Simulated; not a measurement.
# One crystal, many levels of theory: AlGaP2 (zincblende [001] superlattice)

Aim: the gap of AlGaP2 (zincblende [001] superlattice) at several levels of theory on one structure, with the time that each takes.

Program: an electronic-structure code. Level of theory: density functionals, hybrids and G0W0, plane waves, PAW. Results are calculated unless marked as measured.

### 1. Starting point

The cell holds 16 atoms: 4 Ga, 8 P and 4 Al. Cell: a = 3.830 Å, b = 3.830 Å, c = 21.626 Å, α = 90.0°, β = 90.0°, γ = 90.0°. It derives from GaP. Regions: GaP, 8 atoms (4 Ga and 4 P); AlP, 8 atoms (4 Al and 4 P). The structure's axis is c.

The structure was relaxed with LDA. The runs that relaxed it are not among those shown. The default PAW set here is soft_2. Its files were made with PBE.

### 2. LDA on the 6×6×2 mesh

Levels along a band path and on the mesh show where this functional puts the band edges.

This step: DFT, LDA, plane waves, PAW.

input.yaml reads:

```yaml
crystal:
  lattice:
    - [3.8302022335, 0.0, 0.0]
    - [0.0, 3.8302022335, 0.0]
    - [0.0, 0.0, 21.625597171]
  atoms:
    - { symbol: Ga, position: [0.0, 0.0, 0.0326805905] }
    - { symbol: P, position: [0.5, 0.0, 0.0947248466] }
    - { symbol: Ga, position: [0.5, 0.5, 0.1567177748] }
    - { symbol: P, position: [0.0, 0.5, 0.218729934] }
    - { symbol: Ga, position: [0.0, 0.0, 0.2807420932] }
    - { symbol: P, position: [0.5, 0.0, 0.3427350213] }
    - { symbol: Ga, position: [0.5, 0.5, 0.4047792774] }
    - { symbol: P, position: [0.0, 0.5, 0.4670487069] }
    - { symbol: Al, position: [0.0, 0.0, 0.5297937269] }
    - { symbol: P, position: [0.5, 0.0, 0.5927402287] }
    - { symbol: Al, position: [0.5, 0.5, 0.6557328864] }
    - { symbol: P, position: [0.0, 0.5, 0.718729934] }
    - { symbol: Al, position: [0.0, 0.0, 0.7817269815] }
    - { symbol: P, position: [0.5, 0.0, 0.8447196392] }
    - { symbol: Al, position: [0.5, 0.5, 0.907666141] }
    - { symbol: P, position: [0.0, 0.5, 0.9704111611] }
kpoints:
  mp_grid: { grid: [6, 6, 2] }
  band_path:
    path:
      - [[0.0, 0.0, 0.0], [0.0, 0.5, 0.0], [0.5, 0.5, 0.0], [0.0, 0.0, 0.0], [0.0, 0.0, 0.5], [0.0, 0.5, 0.5], [0.5, 0.5, 0.5], [0.0, 0.0, 0.5]]
      - [[0.0, 0.5, 0.0], [0.0, 0.5, 0.5]]
      - [[0.5, 0.5, 0.0], [0.5, 0.5, 0.5]]
    npoints: 10
hamiltonian:
  xc: lda
scf:
  occupations: { method: fermi_dirac, width: 0.02 }
  n_extra_bands: 9
output:
  eigenvalues: true
  write_density: true
  write_potential: true
  elf: true
  volumetric_format: npy
```

On the command line:

```console
> dft run input.yaml --threads 3 --pin off --max-ram 92160MiB --backend cuda --events-out ev --progress --plain --runs-dir out --devices 1 --max-vram 13GiB  # rebuilt from the run's record
```

Numbers of over 12 decimals in the logs are rounded to 6 here.

Log:

```text
scf.n_extra_bands = 9 over 52 filled bands (N_el = 104.0): the run solves 61 bands
GPUs: using 1 of 1 available (devices: 1).
Engine: dft, x86_64-unknown-linux-gnu
Pseudopotentials: kind: paw
Pseudopotential: Ga, paw, valence charge 13, recommended cutoff 420 eV (normal), Ga.paw
Pseudopotential: P, paw, valence charge 5, recommended cutoff 420 eV (normal), P.paw
Pseudopotential: Al, paw, valence charge 3, recommended cutoff 420 eV (normal), Al.paw
Functional definition: SPW92
  exchange = slater_x
  correlation = pw_c
device memory: the entry about to start is reckoned to put 5.9 GiB on a device that reports 39.0 GiB free (of which the cap on the GPU budget leaves the run 13.0 GiB)
GPU FFT provider: cuFFT
GPU libraries: cuBLAS 13.8.2, cuFFT 12.4.0, cuSOLVER 12.3.4
Crystal: 16 atoms, lattice volume = 317.257 Å³
Basis set: ecut = 420 eV, 6169 PW (Γ)
Bands: 61, of which v1, the nominal top of the filled ones, is band 52 counted from 1 (51 counted from 0)
Symmetry: 8 space group operations
Space group: P-4m2 (ITA 115), of the structure as read, at distance tolerance 6.8e-5 Å
k-points: 20 of 72
Non-local potential: Ga, projectors of the file, l = 0: 2, l = 1: 2, l = 2: 3, l = 3: 1
Non-local potential: P, projectors of the file, l = 0: 2, l = 1: 2, l = 2: 2
Non-local potential: Al, projectors of the file, l = 0: 2, l = 1: 2, l = 2: 1
PAW form: soft (Blöchl's): semilocal exchange-correlation on the pseudo side does not see the compensation charge
PAW frozen core: Ga, regenerated for the run's functional, and the local potential with it (the file was generated under x = pbe(κ = 0.804, μ = 0.219515), c = pbe(β = 0.066725))
PAW frozen core: P, regenerated for the run's functional, and the local potential with it (the file was generated under x = pbe(κ = 0.804, μ = 0.219515), c = pbe(β = 0.066725))
PAW frozen core: Al, regenerated for the run's functional, and the local potential with it (the file was generated under x = pbe(κ = 0.804, μ = 0.219515), c = pbe(β = 0.066725))
PAW one-centre angular grid: Ga, 590 points (default); XC on 64 Gauss nodes
PAW one-centre angular grid: P, 110 points (default); XC on 64 Gauss nodes
PAW one-centre angular grid: Al, 110 points (default); XC on 64 Gauss nodes
Initial density: superposition of atomic densities (neutral atoms: chi_scale 0, normalization atom), corrected by the library's trained network
Initial wavefunctions: pseudopotential atomic-orbital guess
GPU buffer pool allocated for 109350 grid points (all kernels)
GPU transforms: local potential and band sums: pruned to the plane-wave sphere, on 25×25×150
Functional: x = slater, c = lda
SCF iter   1: F=—  HF=-22695.213829 eV  |F-HF|=—  |Δ(HF+E_count)|=         —  Δρ=5.64e-3  dr2=9.79e-2  ethr=1.77e-3  ⟨swp⟩=11.5  Hψ=6081  notcnv=0
preconditioner: auto → Resta (q_TF=auto, 2.265 Å⁻¹)  ε∞=4.3  [insulator: Δε(μ)=1.245 eV  Ē_g=11.636 eV  σ=0.020 eV  W_gap=1.00  n_scr=58 (ndim 8)  ℏωp=21.3 eV  f_vac=0.000  D(μ)=0.00/eV (n_scr^D=0)  ε∞_Penn≈4.3]
SCF iter   2: F=—  HF=-22695.190573 eV  |F-HF|=—  |Δ(HF+E_count)|=   2.33e-2  Δρ=2.83e-3  dr2=2.16e-2  ethr=9.41e-5  ⟨swp⟩=3.0  Hψ=2012  notcnv=0  defer=48
SCF iter   3: F=—  HF=-22695.185693 eV  |F-HF|=—  |Δ(HF+E_count)|=   4.88e-3  Δρ=5.66e-4  dr2=2.24e-3  ethr=2.08e-5  ⟨swp⟩=2.5  Hψ=1906  notcnv=0  defer=48
SCF iter   4: F=—  HF=-22695.185484 eV  |F-HF|=—  |Δ(HF+E_count)|=   2.10e-4  Δρ=2.05e-4  dr2=2.41e-4  ethr=2.16e-6  ⟨swp⟩=2.3  Hψ=2255  notcnv=0  defer=48
SCF iter   5: F=—  HF=-22695.185376 eV  |F-HF|=—  |Δ(HF+E_count)|=   1.08e-4  Δρ=5.64e-5  dr2=1.40e-5  ethr=2.31e-7  ⟨swp⟩=2.2  Hψ=2191  notcnv=0  defer=48
SCF iter   6: F=—  HF=-22695.185466 eV  |F-HF|=—  |Δ(HF+E_count)|=   9.02e-5  Δρ=2.76e-5  dr2=2.07e-6  ethr=1.35e-8  ⟨swp⟩=2.0  Hψ=2280  notcnv=0  defer=48
SCF iter   7: F=—  HF=-22695.185465 eV  |F-HF|=—  |Δ(HF+E_count)|=   9.48e-7  Δρ=7.25e-6  dr2=3.64e-7  ethr=1.99e-9  ⟨swp⟩=2.0  Hψ=2236  notcnv=0  defer=48
SCF iter   8: F=-22695.185465 eV  HF=-22695.185465 eV  |F-HF|=3.31e-10  |Δ(HF+E_count)|=   2.68e-8  Δρ=2.08e-6  dr2=1.59e-8  ethr=9.62e-11  ⟨swp⟩=12.4  Hψ=4534  notcnv=0
SCF 1 converged in 8 iterations: F = -22695.185465 eV  dr2 = 1.59e-8
[...]
device memory: the entry about to start is reckoned to put 4.8 GiB on a device that reports 37.8 GiB free (of which the cap on the GPU budget leaves the run 13.0 GiB)
NSCF: frozen V_eff on 93 k-points
SCF converged after 8 iterations
Free energy (F): -22695.185465 eV
Harris-Foulkes:  -22695.185465 eV  (|F-HF|=3.31e-10)
Internal energy: -22695.185465 eV  (E = F + TS)
E sigma→0 (E₀):  -22695.185465 eV
Fermi energy:    6.798189 eV
--- Per-component energies (eV) ---
  E_band       = -253.441012
  E_kinetic    = 1128.855836
  E_local      = -18886.884127  (includes V_loc(G=0)·N_el)
  E_nonlocal   = 2035.502882
  E_hartree    = 9025.698707
  E_xc         = -926.169559
  E_vxc        = -843.888019  (∫ρ·V_xc dr)
  E_paw        = -13745.947565  (= ΣΔE_a)
  E_vpaw       = -1738.420418  (= ΣTr[D̂ρ^β])
  E_aug_tail   = -0.000467  (compensation charges beyond the density's cutoff)
  E_ewald      = -1334.316770
  E_core_change = 8.075598  (= ΣΔE_core)
  E_smearing   = -0.000000  (= −TS)
  E_closure    = 0.000000  (closes the sum)
  Σ components = -22695.185465   (vs F -22695.185465, Δ=0.00e0)
--- Band table (eV; the first three rows and the last of 20) ---
  k-point 0: bands = [... 48 lower, 5.5349, 6.1494, 6.1675, 6.1675, 7.4291, 7.7214, 7.8221, 8.1147, ... 5 higher]
  k-point 1: bands = [... 48 lower, 5.7984, 5.8757, 6.0999, 6.0999, 7.4234, 7.7316, 7.9328, 7.9993, ... 5 higher]
  k-point 2: bands = [... 48 lower, 5.5540, 5.7320, 5.7990, 6.0782, 7.9254, 8.2850, 8.3180, 8.8871, ... 5 higher]
  k-point 19: bands = [... 48 lower, 3.5057, 3.5057, 3.5162, 3.5485, 7.6235, 7.6953, 8.0044, 8.0385, ... 5 higher]
```

Wall time 15 s (1 × NVIDIA H100 80GB HBM3 (shared by 6 runs) with 3 threads of AMD EPYC 7R13 (Zen 3), shared host); peak memory 1.1 GiB; 25 s of CPU time.

In the SCF lines HF is the Harris–Foulkes energy and dr2 the Hartree energy of the density residual, in eV; the loop may stop once dr2 is under the threshold and the program's other checks hold. Hψ counts applications of the Hamiltonian.

Numbers from this step:

* filled bands: 52
* gap: 1.256 eV
* valence top at: Γ
* conduction bottom at: Z
* least direct gap: 1.262 eV

Over mesh and path the gap is 1.256 eV, from k = Γ to k = (0.000, 0.000, 0.500). The least direct gap found is 1.262 eV, at k = Γ.

### 3. LDA+SOC on the 6×6×2 mesh

This run has two-component orbitals with spin-orbit coupling.

This step: DFT, LDA with spin-orbit coupling, plane waves, PAW.

Changes to input.yaml since step 2:

```diff
@@ -26,6 +26,9 @@
     path:
-      - [[0.0, 0.0, 0.0], [0.0, 0.5, 0.0], [0.5, 0.5, 0.0], [0.0, 0.0, 0.0], [0.0, 0.0, 0.5], [0.0, 0.5, 0.5], [0.5, 0.5, 0.5], [0.0, 0.0, 0.5]]
-      - [[0.0, 0.5, 0.0], [0.0, 0.5, 0.5]]
-      - [[0.5, 0.5, 0.0], [0.5, 0.5, 0.5]]
-    npoints: 10
+      - [0.0, 0.0, 0.0]
+      - [0.0, 0.5, 0.0]
+      - [0.5, 0.5, 0.0]
+      - [0.0, 0.0, 0.5]
+      - [0.0, 0.5, 0.5]
+      - [0.5, 0.5, 0.5]
+    npoints: 1
 hamiltonian:
@@ -34,3 +37,6 @@
   occupations: { method: fermi_dirac, width: 0.02 }
-  n_extra_bands: 9
+  n_extra_bands: 18
+magnetization:
+  noncollinear: true
+  spin_orbit: true
 output:
```

Log:

```text
[...]
GPUs: using 1 of 1 available (devices: 1).
[...]
non-collinear run that drives no moment, with spin-orbit: no starting moment large enough to seed its density (crystal.atoms[].spin), no starting occupations that ask for one, no magnetisation constraint and no magnetic field, so the semilocal B_xc is pinned to zero
[...]
GPU FFT provider: cuFFT
GPU libraries: cuBLAS 13.8.2, cuFFT 12.4.0, cuSOLVER 12.3.4
Crystal: 16 atoms, lattice volume = 317.257 Å³
Basis set: ecut = 420 eV, 6169 PW (Γ)
Bands: 122, of which v1, the nominal top of the filled ones, is band 104 counted from 1 (103 counted from 0)
Symmetry: 8 space group operations + 8 with time reversal
[...]
k-points: 20 of 72
Projection manifold: j_resolved (fully-relativistic pseudo-atomic orbitals)
[...]
GPU buffer pool allocated for 109350 grid points (all kernels)
[...]
site 7: m = (+0.0000, +0.0000, +0.0000) μB, |m| = 0.0000 μB  (R = 0.97 Å)
[...]
site 12: m = (+0.0000, +0.0000, +0.0000) μB, |m| = 0.0000 μB  (R = 0.97 Å)
  site 13: m = (+0.0000, +0.0000, +0.0000) μB, |m| = 0.0000 μB  (R = 0.97 Å)
  site 14: m = (+0.0000, +0.0000, +0.0000) μB, |m| = 0.0000 μB  (R = 0.97 Å)
  site 15: m = (+0.0000, +0.0000, +0.0000) μB, |m| = 0.0000 μB  (R = 0.97 Å)
Free energy (F): -22695.510231 eV
[...]
Internal energy: -22695.510231 eV  (E = F + TS)
E sigma→0 (E₀):  -22695.510231 eV
Fermi energy:    6.806668 eV
[...]
--- Band table (eV; the first three rows and the last of 20) ---
  k-point 0: bands = [... 100 lower, 6.1823, 6.1823, 6.1932, 6.1932, 7.4289, 7.4289, 7.7215, 7.7215, ... 14 higher]
  k-point 1: bands = [... 100 lower, 6.0809, 6.0809, 6.1244, 6.1244, 7.4232, 7.4232, 7.7316, 7.7316, ... 14 higher]
  k-point 2: bands = [... 100 lower, 5.7979, 5.8006, 6.0786, 6.0813, 7.9247, 7.9258, 8.2842, 8.2854, ... 14 higher]
  k-point 19: bands = [... 100 lower, 3.5201, 3.5201, 3.5495, 3.5495, 7.6230, 7.6230, 7.6951, 7.6951, ... 14 higher]
[key lines of the parts left out:]
SCF converged after 10 iterations
Magnetization: |M| = 0.0000 μB,  M = (+0.0000, +0.0000, +0.0000) μB
```

Run time: 14 s. Hardware: 1 × NVIDIA H100 80GB HBM3 (shared by 6 runs) with 3 threads; peak memory 1.6 GiB.

Numbers from this step:

* gap: 1.230 eV
* valence top at: Γ
* conduction bottom at: Z
* least direct gap: 1.236 eV

Over mesh and listed points the gap is 1.230 eV, from k = Γ to k = (0.000, 0.000, 0.500). The least direct gap found is 1.236 eV, at k = Γ. LDA+SOC against LDA: 1.230 − 1.256 = −0.026 eV, with the same mesh, set of files (read in its fully relativistic form for the spin-orbit run) and cutoff, and both edges at the same k points. The spin-orbit run sees mesh and listed points alone, so its gap is an upper bound: the coupling can move an edge off these points, the more so as this crystal has no centre of inversion, and the change over the zone, its sign included where it is small, is not known.

### 4. HSE06 on the 4×4×2 mesh

HSE06 mixes in a quarter of exact exchange at short range.

This step: DFT, HSE06, plane waves, PAW.

Changes to input.yaml since step 3:

```diff
@@ -23,3 +23,3 @@
 kpoints:
-  mp_grid: { grid: [6, 6, 2] }
+  mp_grid: { grid: [4, 4, 2] }
   band_path:
@@ -34,9 +34,6 @@
 hamiltonian:
-  xc: lda
+  xc: hse06
 scf:
-  occupations: { method: fermi_dirac, width: 0.02 }
-  n_extra_bands: 18
-magnetization:
-  noncollinear: true
-  spin_orbit: true
+  occupations: { method: fixed }
+  n_extra_bands: 9
 output:
```

Log:

```text
[...]
GPUs: using 1 of 1 available (devices: 1).
[...]
davidson cushion auto → on  (no smearing: the cushion is to keep the highest requested band from converging to the state above it; pin scf.eigensolver.cushion to override)
[...]
GPU FFT provider: cuFFT
GPU libraries: cuBLAS 13.8.2, cuFFT 12.4.0, cuSOLVER 12.3.4
Crystal: 16 atoms, lattice volume = 317.257 Å³
Basis set: ecut = 420 eV, 6169 PW (Γ)
[...]
E sigma→0 (E₀):  -23343.847805 eV
Fermi energy:    5.932325 eV
[...]
--- Band table (eV; the first three rows and the last of 12) ---
  k-point 0: bands = [... 48 lower, 5.2590, 5.9290, 5.9290, 5.9323, 8.0038, 8.3399, 8.4412, 8.7797, ... 5 higher]
  k-point 1: bands = [... 48 lower, 5.5343, 5.6874, 5.8623, 5.8623, 8.0009, 8.3188, 8.5918, 8.6624, ... 5 higher]
  k-point 2: bands = [... 48 lower, 5.2608, 5.2893, 5.3105, 5.6874, 8.8747, 9.2465, 9.2779, 9.4661, ... 5 higher]
  k-point 11: bands = [... 48 lower, 3.0436, 3.0456, 3.0668, 3.0945, 8.1873, 8.2580, 8.5819, 8.6154, ... 5 higher]
[key lines of the parts left out:]
Free energy (F): -23343.847805 eV
```

Elapsed: 69 s, on 1 × NVIDIA H100 80GB HBM3 (shared by 6 runs) with 3 threads; peak memory 2.1 GiB; 1.9 min of CPU time.

Numbers from this step:

* gap: 2.069 eV
* valence top at: Γ
* conduction bottom at: Z
* least direct gap: 2.071 eV
* exact-exchange fraction: 0.25

Over mesh and listed points the gap is 2.069 eV, from k = Γ to k = (0.000, 0.000, 0.500). The least direct gap found is 2.071 eV, at k = Γ. HSE06 against LDA: 2.069 − 1.256 = +0.813 eV. The runs also differ in mesh (6×6×2 and 4×4×2), so how much of this comes from the functional alone is not known.

(Part 1 of 2 ends here.)

[Paths, hosts, dates, memory and timing lines, banners, echoed tables and standing remarks are left out of the program output.]

[Logs are printed without paths, hosts, clocks, repeated set-up lines and the standing remarks that a program may print on its own settings, such as how far it seeks lower states.]

[Runs of the session that timed out or met a known fault of the program may be left out.]

[Cells called generated may have been cut or substituted from an entry of the Crystallography Open Database or the Materials Project.]

[Hosts, paths, dates, database ids (printed as entryN), source tags and the programs' standing remarks are cut or masked in the printed files.]

[Where an RPA ε∞ is given, it is that of the G0W0 mesh and is not shown converged in it. Names of k-points follow the symmetry that the program found, which can be lower than the space group named. Band edges on a path are those of the sampled points; other points can move an edge, and change direct to indirect where valleys lie close.]

[Hybrid gaps are those of their k-mesh and are not shown converged in it.]
